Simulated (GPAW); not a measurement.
## Core-hole calculation of the P K edge in P (Cmce)

Aim: the dependence of the P K near-edge features of P (Cmce) on volume.

Program: GPAW 26.7.0. Level of theory: X-ray absorption from dipole matrix elements to empty bands, plane-wave PAW PBE. Results are calculated unless marked as measured.

**1. Set-up**

The structure is orthorhombic, space group Cmce (No. 64). The conventional cell has a = 3.316 Å, b = 10.484 Å, c = 4.379 Å, α = 90.00°, β = 90.00°, γ = 90.00°. Nearest to P lie 3 P at 2.22 to 2.24 Å.

**2. The field without a hole**

The ground state comes first: it tells whether the system has a gap, which decides how the excited electron is treated.

Contents of scf.py:

```python
import numpy as np
from ase import Atoms
from ase.parallel import parprint, paropen
from gpaw import GPAW, PW, FermiDirac, Mixer, MixerDif, setup_paths
from gpaw.test import gen
setup_paths.insert(0, '.')
gen('P', name='nch1s', xcname='PBE', corehole=(1, 0, 0), write_xml=True)
from gpaw.mpi import world
world.barrier()

atoms = Atoms('P4',
    cell=[[1.6582, -5.242, 0],
     [1.6582, 5.242, 0],
     [0, 0, 4.3793]],
    scaled_positions=[[0.39838, 0.60162, 0.41932],
     [0.10162, 0.89838, 0.91932],
     [0.60162, 0.39838, 0.58068],
     [0.89838, 0.10162, 0.08068]],
    pbc=True)
atoms.calc = calc = GPAW(legacy_gpaw=True, mode=PW(430), xc='PBE', setups={0: 'nch1s'},
    kpts={'size': (8, 8, 6), 'gamma': True}, occupations=FermiDirac(0.05),
    charge=0, mixer=Mixer(0.1, 5, 50), maxiter=150,
    convergence={'density': 0.0001}, txt='scf.txt')
energy = atoms.get_potential_energy() + calc.get_reference_energy()
ef = calc.get_fermi_level()
out = dict(energy=energy, fermi=ef, forces=atoms.get_forces().tolist())
parprint(f'all-electron energy {energy:.4f} eV, Fermi level {ef:.4f} eV')
ev = np.array([[calc.get_eigenvalues(k, s) for k in range(len(calc.get_ibz_k_points()))] for s in range(calc.get_number_of_spins())])
out['homo'], out['lumo'], out['counts'] = ev[ev < ef].max(), ev[ev > ef].min(), sorted(set((ev < ef).sum((0, 2)).tolist()))
out['filled'] = (ev[:, 0] < ef).sum(1).tolist()
import json
with paropen('out.json', 'w') as f:
    json.dump(out, f)
```

Started as:

```console
$ OMP_NUM_THREADS=1 mpirun -n 2 gpaw python scf.py
```

Numbers of over 12 decimals in the logs are rounded to 6 here.

Output:

```text
Input parameters:
  convergence: {density: 0.0001}
  kpts: {gamma: True,
         size: (8, 8, 6)}
  maxiter: 150
  mixer: {backend: pulay,
          beta: 0.1,
          method: separate,
          nmaxold: 5,
          weight: 50}
  mode: {ecut: 430.0,
         name: pw}
  occupations: {fixmagmom: False,
                name: fermi-dirac,
                width: 0.05}
  setups: {0: nch1s}
  xc: PBE

Initialize ...

[... PAW data sets ...]

Reference energy: -37211.654899  # eV

Spin-paired calculation

[... convergence settings ...]
Symmetries present (total): 2
  [... symmetry matrices ...]

384 k-points: 8 x 8 x 6 Monkhorst-Pack grid + [1/16,1/16,1/12]
114 k-points in the irreducible part of the Brillouin zone
       k-points in crystal coordinates                weights
   0:     0.00000000    0.00000000    0.00000000          1/384
   1:     0.00000000    0.00000000    0.16666667          2/384
   2:     0.00000000    0.00000000    0.33333333          2/384
   3:     0.00000000    0.00000000    0.50000000          1/384
   4:     0.12500000   -0.12500000   -0.33333333          2/384
   5:     0.12500000   -0.12500000   -0.16666667          2/384
   6:     0.12500000   -0.12500000    0.00000000          2/384
   7:     0.12500000   -0.12500000    0.16666667          2/384
   8:     0.12500000   -0.12500000    0.33333333          2/384
   9:     0.12500000   -0.12500000    0.50000000          2/384
          ...
 113:     0.50000000    0.50000000    0.50000000          1/384

Wave functions: Plane wave expansion
  Cutoff energy: 430.000 eV
  Number of coefficients (min, max): 1524, 1564
  Pulay-stress correction: 0.000000 eV/Ang^3 (de/decut=0.000000)
  Using FFTW library
  Wavefunction extrapolation:
    Improved wavefunction reuse through dual PAW basis

Occupation numbers: Fermi-Dirac:
  width: 0.0500  # eV

Eigensolver
   Davidson(niter=2)

Densities:
  Coarse grid: 27*27*21 grid
  Fine grid: 54*54*42 grid
  Total Charge: 0.000000

Density mixing:
  Method: separate
  Backend: pulay
  Linear mixing parameter: 0.1
  old densities: 5
  Width of damping distribution: 1.1
  Damping of long wavelength oscillations: 50

[... Hamiltonian set-up ...]
Number of atoms: 4
Number of atomic orbitals: 16
Number of bands in calculation: 16
Number of valence electrons: 20
Bands to converge: occupied

... initialized

Initializing position-dependent things.

Density initialized from atomic densities
Creating initial wave functions:
  16 bands from LCAO basis set

             P

           P
         P

       P

Atomic positions and initial magnetic moments

Positions:
   0 P      1.658200    1.065384    1.836328    ( 0.0000,  0.0000,  0.0000)
   1 P      1.658200    4.176616    4.025978    ( 0.0000,  0.0000,  0.0000)
   2 P      1.658200   -1.065384    2.542972    ( 0.0000,  0.0000,  0.0000)
   3 P      1.658200   -4.176616    0.353322    ( 0.0000,  0.0000,  0.0000)

Unit cell:
           periodic     x           y           z      points  spacing
  1. axis:    yes    1.658200   -5.242000    0.000000    27     0.1171
  2. axis:    yes    1.658200    5.242000    0.000000    27     0.1171
  3. axis:    yes    0.000000    0.000000    4.379300    21     0.2085

  Lengths:   5.498017   5.498017   4.379300
  Angles:   90.000000  90.000000 144.892586

Effective grid spacing dv^(1/3) = 0.1707

iter:   1   -21.306883
iter:   2   -21.364275   -1.39  -1.00
iter:   3   -21.299040   -2.47  -1.05
iter:   4   -21.294456   -2.68  -1.35
iter:   5   -21.290047c  -3.42  -1.96
iter:   6   -21.289851c  -4.98  -2.65
iter:   7   -21.289738c  -4.45  -2.77
iter:   8   -21.289752c  -4.89  -3.13
iter:   9   -21.289692c  -5.55  -3.04
iter:  10   -21.289689c  -6.15  -3.61
iter:  11   -21.289695c  -6.21  -3.80
iter:  12   -21.289688c  -6.17  -3.60
iter:  13   -21.289688c  -8.14c -4.13c

Converged after 13 iterations.

Dipole moment: (0.000000, 0.000000, -0.000000) |e|*Ang

Energy contributions relative to reference atoms: (reference = -37211.654899)

Kinetic:        +24.741095
Potential:      -23.372834
External:        +0.000000
XC:             -22.561922
Entropy (-ST):   -0.001222
Local:           -0.095416
SIC:             +0.000000
--------------------------
Free energy:    -21.290299
Extrapolated:   -21.289688

Showing only first 2 kpts
 Kpt  Band  Eigenvalues  Occupancy
  0     8      4.07134    2.00000
  0     9      5.27607    2.00000
  0    10      7.38428    0.00000
  0    11      7.74187    0.00000

  1     8      4.38876    2.00000
  1     9      4.83096    2.00000
  1    10      7.75830    0.00000
  1    11      8.29337    0.00000

Fermi level: 6.71915

Gap: 0.157 eV
Transition (v -> c):
  (s=0, k=50, n=9, [0.38, -0.38, 0.00]) -> (s=0, k=94, n=10, [0.50, 0.12, 0.00])
Direct/indirect transitions are different
Direct gap: 0.312 eV
Transition at: (s=0, k=110, n=9, [0.50, 0.50, 0.00])

Forces in eV/Ang:
  0 P     0.00000    0.12873    0.08809
  1 P     0.00000   -0.12873    0.08809
  2 P     0.00000   -0.12873   -0.08809
  3 P     0.00000    0.12873   -0.08809
Scalar-relativistic atomic PBE calculation for P (Phosphorus, Z=15)
Core hole in 1s state (1s occupation: 2.0)
450 radial gridpoints.
|------------------------------------------------|
|------------------------------------------------|
[... the atom generator's iteration count ...]

Energy contributions:
-------------------------
Kinetic:     +342.906436
XC:           -22.991824
Potential:   -661.790396
-------------------------
Total:       -341.875784

state      eigenvalue         ekin         rmax
-----------------------------------------------
1s^2.0 :   -76.579645   106.980195        0.068
2s^2.0 :    -6.393391    15.726762        0.419
2p^6.0 :    -4.575064    14.823216        0.354
3s^2.0 :    -0.513310     2.126100        1.575
3p^3.0 :    -0.202354     1.433676        1.835
-----------------------------------------------
(units: Bohr and Hartree)

Generating PAW setup
Kinetic energy of the core from tauc = 335.182992
Cutoffs:
rc(s)=1.800
rc(p)=1.800
rc(d)=1.800
rc(vbar)=1.620
rc(comp)=1.800
rc(nct)=1.800

Kinetic energy of the core states: 334.353209
Charge: 0.0
Core electrons: 10.0
Valence electrons: 5.0
Pseudo-core charge: 0.177519
Shape function alpha=3.086
Pseudo-electron charge 5.446445
state    eigenvalue         norm
--------------------------------
3s(2) :    -0.513310     1.123125
*s    :     0.486690
3p(3) :    -0.202354     1.007558
*p    :     0.797646
*d    :     0.000000
--------------------------------

Diagonalizing with gridspacing h=0.050

state   all-electron     PAW
-------------------------------
3s:      -0.513310    -0.513614
3p:      -0.202354    -0.202609
*d:                    0.037583
*f:                    0.071811
-------------------------------
all-electron energy -37232.9446 eV, Fermi level 6.7191 eV
```

Wall time 41 s (2 MPI ranks of Arm Neoverse V1, shared host); peak memory 0.21 GiB.

The mesh shows a gap of only 0.16 eV, so the system is treated as a metal and the core electron is put at the Fermi level (neutral cell).

**3. Reference energy of the supercell**

The photon energy needs a difference of total energies, so the cell and mesh of the coming hole run are first run without a hole.

Changes to scf.py since step 2:

```diff
@@ -10,13 +10,17 @@
 
-atoms = Atoms('P4',
-    cell=[[1.6582, -5.242, 0],
-     [1.6582, 5.242, 0],
-     [0, 0, 4.3793]],
-    scaled_positions=[[0.39838, 0.60162, 0.41932],
-     [0.10162, 0.89838, 0.91932],
-     [0.60162, 0.39838, 0.58068],
-     [0.89838, 0.10162, 0.08068]],
+atoms = Atoms('P8',
+    cell=[[3.3164, 0, 4.3793],
+     [-3.3164, 0, 4.3793],
+     [1.6582, -5.242, 0]],
+    scaled_positions=[[0.51047, 0.90885, 0.79676],
+     [0.01047, 0.40885, 0.79676],
+     [0.90885, 0.01047, 0.20324],
+     [0.40885, 0.51047, 0.20324],
+     [0.48953, 0.09115, 0.20324],
+     [0.98953, 0.59115, 0.20324],
+     [0.09115, 0.98953, 0.79676],
+     [0.59115, 0.48953, 0.79676]],
     pbc=True)
 atoms.calc = calc = GPAW(legacy_gpaw=True, mode=PW(430), xc='PBE', setups={0: 'nch1s'},
-    kpts={'size': (8, 8, 6), 'gamma': True}, occupations=FermiDirac(0.05),
+    kpts={'size': (3, 3, 3), 'gamma': True}, occupations=FermiDirac(0.1),
     charge=0, mixer=Mixer(0.1, 5, 50), maxiter=150,
```

Output:

```text
Input parameters:
  convergence: {density: 0.0001}
  kpts: {gamma: True,
         size: (3, 3, 3)}
  maxiter: 150
  mixer: {backend: pulay,
          beta: 0.1,
          method: separate,
          nmaxold: 5,
          weight: 50}
  mode: {ecut: 430.0,
         name: pw}
  occupations: {fixmagmom: False,
                name: fermi-dirac,
                width: 0.1}
  setups: {0: nch1s}
  xc: PBE

Initialize ...

[...]
--------------------------------
3s(2) :    -0.513310     1.123125
*s    :     0.486690
3p(3) :    -0.202354     1.007558
*p    :     0.797646
*d    :     0.000000
--------------------------------

Diagonalizing with gridspacing h=0.050

state   all-electron     PAW
-------------------------------
3s:      -0.513310    -0.513614
3p:      -0.202354    -0.202609
*d:                    0.037583
*f:                    0.071811
-------------------------------
all-electron energy -74465.7583 eV, Fermi level 6.6460 eV
[key lines of the parts left out:]
Converged after 13 iterations.
Dipole moment: (-0.000000, -0.000000, 0.000000) |e|*Ang
Free energy:    -42.457392
Fermi level: 6.64599
```

The job ended after 17 s (2 MPI ranks; peak memory 0.21 GiB; 34 s of CPU time).

Reference energy: -74465.758 eV with the cores included.

[end of part 1 of 3]

[Banner, clock and machine lines of the logs are left out without a mark of their own.]

[Logs are printed without paths, hosts, clocks, repeated set-up lines and the standing remarks that a program may print on its own settings, such as how far it seeks lower states.]

[Hosts, paths, dates, database ids (printed as entryN), source tags and the programs' standing remarks are cut or masked in the printed files.]

[Lists of maxima count a maximum above −3 eV only where it reaches 4 % of the highest in the window and stands out from its surroundings by 2 % of it (1.5 % where it reaches 55 %); shoulders and weaker maxima are passed over, and of the rest the first, up to two pre-edge ones and the few strongest are named.]
